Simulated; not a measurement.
# Fe(100) / 1 layer MgO / Fe(100): current against voltage

Aim: the current through Fe(100) / 1 layer MgO / Fe(100) against voltage, with the density solved under bias.

Method: plane-wave DFT, PBE+D3(BJ), PAW files, collinear spin; relaxation of a short slab with its lowest layers held; PAW set soft_1, in the first sound run; inputs show where later runs differ.

### Step 1. The structure

The cell holds 10 atoms: 8 Fe, 1 O and 1 Mg. Cell: a = 2.866 Å, b = 2.866 Å, c = 27.842 Å, α = 90.0°, β = 90.0°, γ = 90.0°. It derives from MgO and Fe. Vacuum lies along c.

### Step 2. Relaxing the junction's middle

The distances at the junction aren't known in advance. A short slab of four layers a side finds them cheaply; its lowest layers are held. D3(BJ) dispersion is added in case the barrier binds weakly; it also acts between the metal's atoms, where it tends to overbind.

Contents of input.yaml:

```yaml
crystal:
  lattice:
    - [2.8665, 0.0, 0.0]
    - [0.0, 2.8665, 0.0]
    - [0.0, 0.0, 27.8419618199]
  atoms:
    - { symbol: Fe, position: [0.5, 0.5, 0.2155020555], spin: 3.0 }
    - { symbol: Fe, position: [0.0, 0.0, 0.2669801089], spin: 3.0 }
    - { symbol: Fe, position: [0.5, 0.5, 0.3184581624], spin: 3.0 }
    - { symbol: Fe, position: [0.0, 0.0, 0.3699362159], spin: 3.0 }
    - { symbol: O, position: [0.0, 0.0, 0.4461244861] }
    - { symbol: Mg, position: [0.5, 0.5, 0.4461244861] }
    - { symbol: Fe, position: [0.0, 0.0, 0.5223127563], spin: 3.0 }
    - { symbol: Fe, position: [0.5, 0.5, 0.5737908098], spin: 3.0 }
    - { symbol: Fe, position: [0.0, 0.0, 0.6252688633], spin: 3.0 }
    - { symbol: Fe, position: [0.5, 0.5, 0.6767469168], spin: 3.0 }
magnetization:
  spin_polarized: true
kpoints:
  mp_grid: { grid: [9, 9, 1] }
hamiltonian:
  xc: pbe
  dispersion: d3bj
  pseudopotentials: { kind: paw, paw: { folder: soft_1 } }
scf:
  occupations: { method: fermi_dirac, width: 0.1 }
relax:
  f_tol: 0.03
  max_steps: 80
  constraints: [{ sites: [0, 1] }]
output:
  write_potential: true
  write_density: true
  volumetric_format: npy
```

Launch:

```bash
> dft run input.yaml --threads 4 --pin off --max-ram 15360MiB --backend cpu --events-out ev --progress --plain --runs-dir out
```

Numbers of over 12 decimals in the logs are rounded to 6 here.

Output:

```text
Warning: crystal.symmetry: narrowed to the stabiliser of the relax constraints — unitary ops 16 → 8; lowered at sites 0, 1, 8, 9 (the operations that carried what is held of a site onto what its image site leaves free; the constrained walk keeps no symmetry that its constraints do not admit)
Engine: dft, aarch64-unknown-linux-gnu
Pseudopotentials: kind: paw
Pseudopotential: Fe, paw, valence charge 16, recommended cutoff 420 eV (normal), soft_1/Fe.paw
Pseudopotential: O, paw, valence charge 6, recommended cutoff 420 eV (normal), soft_1/O.paw
Pseudopotential: Mg, paw, valence charge 10, recommended cutoff 420 eV (normal), soft_1/Mg.paw
Functional definition: PBE
  parameter kappa = 0.804
  parameter beta = 0.066725
  exchange = pbe_x(kappa = kappa, mu = beta*pi^2/3)
  correlation = pbe_c(beta = beta)
Crystal: 10 atoms, lattice volume = 228.772 Å³
Basis set: ecut = 420 eV, 4465 PW (Γ), exchange–correlation on 40×40×384 points (8 copies of the dense FFT grid, shifted against one another)
Bands: 101, of which v1, the nominal top of the filled ones, is band 72 counted from 1 (71 counted from 0)
Symmetry: 8 space group operations
k-points: 15 of 81
Non-local potential: Fe, projectors of the file, l = 0: 3, l = 1: 2, l = 2: 3, l = 3: 1
Non-local potential: O, projectors of the file, l = 0: 2, l = 1: 2, l = 2: 1
Non-local potential: Mg, projectors of the file, l = 0: 3, l = 1: 2, l = 2: 1
PAW form: soft (Blöchl's): semilocal exchange-correlation on the pseudo side does not see the compensation charge
PAW one-centre angular grid: Fe, 590 points (default); XC on 64 Gauss nodes
PAW one-centre angular grid: O, 110 points (default); XC on 64 Gauss nodes
PAW one-centre angular grid: Mg, 110 points (default); XC on 64 Gauss nodes
Initial density: superposition of atomic densities (neutral atoms: chi_scale 0, normalization atom)
Starting moments: Σ|m| = 24 μB on 8 of 10 sites
Initial wavefunctions: pseudopotential atomic-orbital guess
Functional: x = pbe(κ = 0.804, μ = 0.219515), c = pbe(β = 0.066725)
SCF iter   1: F=—  HF=-38335.231316 eV  |F-HF|=—  |Δ(HF+E_count)|=         —  Δρ=4.55e-2 (↑2.98e-2 ↓4.55e-2)  dr2=2.21e1  dr2_m=8.55e-1  M=22.694 μB ∫|m|=23.023 μB  β_m=0.30  ethr=3.10e-3  ⟨swp⟩=8.6  Hψ=13811  notcnv=0  defer=108
Mixer restart at iter 1: flushing history
preconditioner: auto → LDOS  [metal: Δε(μ)=0.006 eV  Ē_g=8.072 eV  σ=0.100 eV  W_gap=0.02  n_scr=66 (ndim 8)  ℏωp=20.8 eV  f_vac=0.428  D(μ)=10.64/eV (n_scr^D=92)]
spin=Collinear: LDOS preconditioning applied to the charge; magnetization (m = ρ↑ − ρ↓) channel mixes plain (no charge-response kernel on spin).
SCF iter   2: F=—  HF=-38332.674746 eV  |F-HF|=—  |Δ(HF+E_count)|=    2.56e0  Δρ=2.46e-2 (↑1.73e-2 ↓2.46e-2)  dr2=5.39e0  dr2_m=4.71e-1  M=22.610 μB ∫|m|=23.115 μB  β_m=0.40  ethr=3.10e-3  ⟨swp⟩=2.5  Hψ=5179  notcnv=0  defer=304
SCF iter   3: F=—  HF=-38334.820131 eV  |F-HF|=—  |Δ(HF+E_count)|=    2.15e0  Δρ=1.01e-2 (↑6.51e-3 ↓1.01e-2)  dr2=2.97e-1  dr2_m=8.32e-2  M=22.188 μB ∫|m|=22.928 μB  β_m=0.42  ethr=3.10e-3  ⟨swp⟩=2.3  Hψ=4777  notcnv=0  defer=289
SCF iter   4: F=—  HF=-38335.572327 eV  |F-HF|=—  |Δ(HF+E_count)|=         —  Δρ=6.60e-3 (↑5.53e-3 ↓6.60e-3)  dr2=5.71e-2  dr2_m=6.21e-2  M=21.752 μB ∫|m|=22.603 μB  β_m=0.42  ethr=2.06e-4  ⟨swp⟩=2.4  Hψ=5033  notcnv=0  defer=266
SCF iter   5: F=—  HF=-38335.810243 eV  |F-HF|=—  |Δ(HF+E_count)|=   2.38e-1  Δρ=4.32e-3 (↑3.70e-3 ↓4.32e-3)  dr2=1.91e-2  dr2_m=2.80e-2  M=21.658 μB ∫|m|=22.567 μB  β_m=0.71  ethr=3.97e-5  ⟨swp⟩=2.3  Hψ=4944  notcnv=0  defer=267
SCF iter   6: F=—  HF=-38335.967050 eV  |F-HF|=—  |Δ(HF+E_count)|=   1.57e-1  Δρ=6.38e-4 (↑5.53e-4 ↓6.38e-4)  dr2=1.89e-3  dr2_m=3.29e-4  M=21.514 μB ∫|m|=22.522 μB  β_m=0.76  ethr=1.33e-5  ⟨swp⟩=2.5  Hψ=5872  notcnv=0  defer=272
SCF iter   7: F=—  HF=-38335.967189 eV  |F-HF|=—  |Δ(HF+E_count)|=   1.39e-4  Δρ=4.50e-4 (↑4.50e-4 ↓4.17e-4)  dr2=9.48e-4  dr2_m=1.63e-4  M=21.511 μB ∫|m|=22.516 μB  β_m=0.73  ethr=1.31e-6  ⟨swp⟩=2.4  Hψ=5378  notcnv=0  defer=276
SCF iter   8: F=—  HF=-38335.967089 eV  |F-HF|=—  |Δ(HF+E_count)|=   9.94e-5  Δρ=2.83e-4 (↑2.83e-4 ↓1.55e-4)  dr2=2.56e-4  dr2_m=3.69e-5  M=21.511 μB ∫|m|=22.514 μB  β_m=0.68  ethr=6.58e-7  ⟨swp⟩=2.0  Hψ=5093  notcnv=0  defer=276
SCF iter   9: F=—  HF=-38335.967052 eV  |F-HF|=—  |Δ(HF+E_count)|=   3.78e-5  Δρ=1.26e-4 (↑1.26e-4 ↓7.49e-5)  dr2=5.45e-5  dr2_m=7.14e-6  M=21.511 μB ∫|m|=22.514 μB  β_m=0.64  ethr=1.78e-7  ⟨swp⟩=3.2  Hψ=5943  notcnv=0  defer=275
SCF iter  10: F=—  HF=-38335.967048 eV  |F-HF|=—  |Δ(HF+E_count)|=   3.88e-6  Δρ=3.72e-5 (↑3.72e-5 ↓3.50e-5)  dr2=5.01e-6  dr2_m=1.31e-6  M=21.512 μB ∫|m|=22.514 μB  β_m=0.66  ethr=3.78e-8  ⟨swp⟩=2.2  Hψ=4448  notcnv=0  defer=275
SCF iter  11: F=-38335.967044 eV  HF=-38335.967052 eV  |F-HF|=7.45e-6  |Δ(HF+E_count)|=   4.13e-6  Δρ=3.24e-5 (↑2.59e-5 ↓3.24e-5)  dr2=7.57e-6  dr2_m=2.57e-7  M=21.512 μB ∫|m|=22.514 μB  ethr=3.48e-9  ⟨swp⟩=9.9  Hψ=23303  notcnv=0
WARN: dispersion: an atom stands within reach of a switch of its C6 between two reference coordination numbers of its element: through that C6 alone, e_disp changes by 0.025 eV or more while the distances to its neighbours run over a stretch of 0.05 Å that contains this geometry (sites counted from 0 in the run's list of atoms or, in a supercell that it derives, in that cell's: here a list of 10) — site 0 (Fe): coordination number 5.413 (about 4.92 to 5.90 with every neighbour 0.05 Å farther or nearer), switch near 5.393 between the references 9.138 (weight 0.77) and 1.648 (weight 0.23), e_disp changing by some 0.15 eV; [rest of the remark cut]
SCF 1 converged in 11 iterations: F = -38335.967044 eV  dr2 = 7.57e-6
  greatest PAW one-centre occupation: 1.001 electrons in one spin orbital (limit 2), on the Fe atom at site 3 (counted from 0), in its partial waves of l = 1
relax step   1: F+E_penalty+E_count = -38335.96704445 eV  Δ(F+E_penalty+E_count) = +0.000e0 eV  max|allowed force component| = 4.704e0 eV/Å  Δτ_max = 0.0000 Å  (11 SCF iters, dr2 threshold 2.25e-5 eV, accepted)
Initial density: handed on by an earlier stage of this run
Starting moments: Σ|m| = 24 μB on 8 of 10 sites; this step starts from the density that it was given
Initial wavefunctions: those handed on with the density
iter 1 solved again at ethr=5.39e-4 eV; its pass at ethr=3.10e-3 eV (dr2=7.76e-1 eV) is discarded
SCF iter   1: F=—  HF=-38335.989412 eV  |F-HF|=—  |Δ(HF+E_count)|=         —  Δρ=1.12e-2 (↑8.47e-3 ↓1.12e-2)  dr2=7.65e-1  dr2_m=1.57e-1  M=21.588 μB ∫|m|=22.616 μB  β_m=0.30  ethr=5.39e-4  ⟨swp⟩=1.1  Hψ=12520  notcnv=0  defer=222
[...]
SCF 3 converged in 7 iterations: F = -38336.076513 eV  dr2 = 2.14e-5
  greatest PAW one-centre occupation: 1.001 electrons in one spin orbital (limit 2), on the Fe atom at site 9 (counted from 0), in its partial waves of l = 1
relax step   3: F+E_penalty+E_count = -38336.07651290 eV  Δ(F+E_penalty+E_count) = -8.673e-2 eV  max|allowed force component| = 1.113e0 eV/Å  Δτ_max = 0.0683 Å  (7 SCF iters, dr2 threshold 1.00e-4 eV, accepted)
[...]
relax step   4: F+E_penalty+E_count = -38336.09064046 eV  Δ(F+E_penalty+E_count) = -1.413e-2 eV  max|allowed force component| = 2.549e-1 eV/Å  Δτ_max = 0.1948 Å  (9 SCF iters, dr2 threshold 9.25e-5 eV, accepted)
[...]
relax step   5: F+E_penalty+E_count = -38336.11184025 eV  Δ(F+E_penalty+E_count) = -2.120e-2 eV  max|allowed force component| = 1.782e-1 eV/Å  Δτ_max = 0.0935 Å  (10 SCF iters, dr2 threshold 4.06e-6 eV, accepted)
[...]
relax step   6: F+E_penalty+E_count = -38336.12253758 eV  Δ(F+E_penalty+E_count) = -1.070e-2 eV  max|allowed force component| = 2.462e-1 eV/Å  Δτ_max = 0.1609 Å  (10 SCF iters, dr2 threshold 1.98e-6 eV, accepted)
[...]
relax step   7: F+E_penalty+E_count = -38336.12011790 eV  Δ(F+E_penalty+E_count) = +2.420e-3 eV  max|allowed force component| = 3.681e-1 eV/Å  Δτ_max = 0.0253 Å  (7 SCF iters, dr2 threshold 2.96e-5 eV, rejected (line search))
[...]
relax step   8: F+E_penalty+E_count = -38336.12410768 eV  Δ(F+E_penalty+E_count) = -1.570e-3 eV  max|allowed force component| = 9.466e-2 eV/Å  Δτ_max = 0.0120 Å  (11 SCF iters, accepted)
[...]
relax step   9: F+E_penalty+E_count = -38336.12426770 eV  Δ(F+E_penalty+E_count) = -1.600e-4 eV  max|allowed force component| = 2.508e-2 eV/Å  Δτ_max = 0.0025 Å  (6 SCF iters, dr2 threshold 1.32e-6 eV, accepted)
iter 1 solved again at ethr=1.74e-11 eV; its pass at ethr=3.10e-3 eV (dr2=2.50e-8 eV) is discarded
SCF iter   1: F=—  HF=-38336.124268 eV  |F-HF|=—  |Δ(HF+E_count)|=         —  Δρ=5.87e-6 (↑5.87e-6 ↓4.08e-6)  dr2=2.50e-8  dr2_m=4.72e-8  M=20.963 μB ∫|m|=21.918 μB  β_m=0.65  ethr=1.74e-11  ⟨swp⟩=1.1  Hψ=7271  notcnv=0  defer=279
preconditioner: auto → LDOS  [metal: Δε(μ)=0.006 eV  Ē_g=7.513 eV  σ=0.100 eV  W_gap=0.02  n_scr=16 (ndim 8)  ℏωp=20.8 eV  f_vac=0.448  D(μ)=11.50/eV (n_scr^D=102)]
spin=Collinear: LDOS preconditioning applied to the charge; magnetization (m = ρ↑ − ρ↓) channel mixes plain (no charge-response kernel on spin).
SCF iter   2: F=—  HF=-38336.124268 eV  |F-HF|=—  |Δ(HF+E_count)|=   2.52e-8  Δρ=6.16e-6 (↑1.48e-6 ↓6.16e-6)  dr2=1.76e-7  dr2_m=1.66e-8  M=20.963 μB ∫|m|=21.918 μB  β_m=0.53  ethr=1.74e-11  ⟨swp⟩=2.1  Hψ=5309  notcnv=0  defer=279
SCF iter   3: F=-38336.124268 eV  HF=-38336.124268 eV  |F-HF|=2.73e-8  |Δ(HF+E_count)|=   3.39e-9  Δρ=2.55e-6 (↑1.67e-6 ↓2.55e-6)  dr2=2.97e-8  dr2_m=5.18e-9  M=20.963 μB ∫|m|=21.918 μB  ethr=1.74e-11  ⟨swp⟩=7.1  Hψ=18459  notcnv=0
WARN: dispersion: an atom stands within reach of a switch of its C6 between two reference coordination numbers of its element: through that C6 alone, e_disp changes by 0.025 eV or more while the distances to its neighbours run over a stretch of 0.05 Å that contains this geometry (sites counted from 0 in the run's list of atoms or, in a supercell that it derives, in that cell's: here a list of 10) — site 0 (Fe): coordination number 5.336 (about 4.85 to 5.82 with every neighbour 0.05 Å farther or nearer), switch near 5.393 between the references 1.648 (weight 0.97) and 9.138 (weight 0.03), e_disp changing by some 0.15 eV; [rest of the remark cut]
SCF 10 converged in 3 iterations: F = -38336.124268 eV  dr2 = 2.97e-8
relax step  10: F+E_penalty+E_count = -38336.12426795 eV  Δ(F+E_penalty+E_count) = -2.486e-7 eV  max|allowed force component| = 2.513e-2 eV/Å  Δτ_max = 0.0000 Å  (3 SCF iters, accepted)
NSCF: frozen V_eff on 15 k-points
the band table was solved once a step of the walk had ended and its energy, with any forces and stress, was formed, with the checks that follow a solve (16446 applications of the Hamiltonian). They found nothing against the state; the energy, forces and stress were not computed again (output.eigenvalues in the input reference)
WARN: The output density's exchange-correlation potential varies sharply where the density is thin. Do not read a vacuum level from v_tot or v_xc, or from such a field of the output density. On a cell that repeats whose density bears no net charge and no dipole along the vacuum's axis use v_es (v_loc + v_h of the components); under efield.dipole_correction with no amplitude use v_es + v_field, which holds any externa [...]
SCF converged after 3 iterations
Magnetization: 20.9632 μB (82.4816 up, 61.5184 down)
Absolute magnetization: 21.9191 μB (∫|ρ↑−ρ↓|, with the PAW one-centre terms)
Spin contamination: 0.3941 ħ² per cell (⟨S²⟩ above its minimum at these occupations)
Per-site moments (μB) at R_I (Å): [(2.963537, 1.024016), (2.506971, 1.024016), (2.433215, 0.994769), (2.558341, 0.870757), (0.061640, 0.836106), (-0.00677887, 0.836106), (2.523961, 0.867272), (2.380765, 0.993762), (2.325998, 0.998824), (2.883072, 0.998824)]
Free energy (F): -38336.124268 eV
Harris-Foulkes:  -38336.124268 eV  (|F-HF|=2.73e-8)
Internal energy: -38335.756975 eV  (E = F + TS)
E sigma→0 (E₀):  -38335.940622 eV
Entropy (-TS):   -0.367293 eV (-36.729 meV/atom)
Fermi energy:    6.445864 eV
--- Per-component energies (eV) ---
  E_band       = -3622.096754
  E_kinetic    = 2875.365806
  E_local      = -262513.676089  (includes V_loc(G=0)·N_el)
  E_nonlocal   = 2582.400850
  E_hartree    = 128696.696842
  E_xc         = -976.952361
  E_vxc        = -1253.956360  (∫ρ·V_xc dr)
  E_paw        = -11530.285116  (= ΣΔE_a)
  E_vpaw       = -2705.619018  (= ΣTr[D̂ρ^β])
  E_aug_tail   = -0.007446  (compensation charges beyond the density's cutoff)
  E_ewald      = 102533.553053
  E_disp       = -2.852514  (pairwise vdW)
  E_smearing   = -0.367293  (= −TS)
  E_closure    = -0.000000  (closes the sum)
  Σ components = -38336.124268   (vs F -38336.124268, Δ=0.00e0)
--- Forces (eV/Å), atoms counted from 1 ---
  atom   1  Fe     0.00000000     0.00000000    -0.36615025
  atom   2  Fe     0.00000000     0.00000000     0.38913930
  atom   3  Fe     0.00000000     0.00000000    -0.02513342
  atom   4  Fe    -0.00000000     0.00000000     0.00614232
  atom   5  O      0.00000000     0.00000000    -0.00256766
  atom   6  Mg    -0.00000000     0.00000000     0.00218710
  atom   7  Fe     0.00000000     0.00000000    -0.00049070
  atom   8  Fe    -0.00000000     0.00000000    -0.00691127
  atom   9  Fe    -0.00000000     0.00000000     0.00443423
  atom  10  Fe     0.00000000     0.00000000    -0.00074587
  max |Σ_I F_I| component: 9.62e-5 eV/Å
--- Band table (eV; the first three rows and the last of 30) ---
  k-point 0 ↑: bands = [... 68 lower, 4.6843, 4.6843, 4.7875, 4.7875, 4.8996, 5.0273, 5.2711, 5.4510, ... 25 higher]
  k-point 1 ↑: bands = [... 68 lower, 4.7820, 4.8740, 4.9750, 5.0019, 5.0754, 5.0760, 5.2639, 5.2992, ... 25 higher]
  k-point 2 ↑: bands = [... 68 lower, 4.8942, 5.0197, 5.0318, 5.1282, 5.1541, 5.2348, 5.2406, 5.3175, ... 25 higher]
  k-point 14 ↓: bands = [... 68 lower, 7.8841, 8.1053, 8.1895, 8.2627, 8.2831, 8.3059, 8.3724, 8.4036, ... 25 higher]
--- Relaxed structure (10 steps of the walk, 9 accepted, 0 SCFs on fresh bases) ---
  F+E_penalty+E_count = -38336.12426795 eV   max|allowed force component| = 2.513e-2 eV/Å
  atoms:
    - { symbol: Fe, position: [0.5, 0.5, 0.215502] }
    - { symbol: Fe, position: [0.0, 0.0, 0.26698010891] }
    - { symbol: Fe, position: [0.5, 0.5, 0.320725] }
    - { symbol: Fe, position: [0, 0.0, 0.367655] }
    - { symbol: O, position: [0, 0.0, 0.443473] }
    - { symbol: Mg, position: [0.5, 0.5, 0.443390] }
    - { symbol: Fe, position: [0, 0.0, 0.518988] }
    - { symbol: Fe, position: [0.5, 0.5, 0.565755] }
    - { symbol: Fe, position: [0, 0.0, 0.617976] }
    - { symbol: Fe, position: [0.5, 0.5, 0.665554] }
```

Wall time 3.5 min (4 threads of Arm Neoverse V2, shared host); peak memory 1.1 GiB; 14 min of CPU time.

Step by step:

```csv
step,energy less that of the first step (eV),largest force component (eV/Å)
1,0.0000,4.7040
2,-0.0227,1.2854
3,-0.1095,1.1128
4,-0.1236,0.2549
5,-0.1448,0.1782
6,-0.1555,0.2462
7,-0.1531,0.3681
8,-0.1571,0.0947
9,-0.1572,0.0251
10,-0.1572,0.0251
```

Relaxation step 7 was tried and not accepted.

The atoms that moved most (Å):

```
atom     dx     dy      dz  length
Fe10  0.000  0.000  -0.312   0.312
 Fe8  0.000  0.000  -0.224   0.224
 Fe9  0.000  0.000  -0.203   0.203
 Fe7  0.000  0.000  -0.093   0.093
 Mg6  0.000  0.000  -0.076   0.076
  O5  0.000  0.000  -0.074   0.074
 Fe4  0.000  0.000  -0.064   0.064
 Fe3  0.000  0.000   0.063   0.063
```

Numbers from this step:

| Property | Result |
| --- | --- |
| free energy | -38336.1243 eV |
| energy at zero smearing | -38335.9406 eV |
| Fermi energy | 6.446 eV |
| magnetization | 20.96 μB |
| absolute magnetization | 21.92 μB |

The largest force component on a free atom ends at 0.025 eV/Å, under the tolerance of 0.03, after 10 steps.

(Continued in part 2 of 3.)

[Logs are printed without paths, hosts, clocks, repeated set-up lines and the standing remarks that a program may print on its own settings, such as how far it seeks lower states.]

[Hosts, paths, dates, database ids (printed as entryN), source tags and the programs' standing remarks are cut or masked in the printed files.]
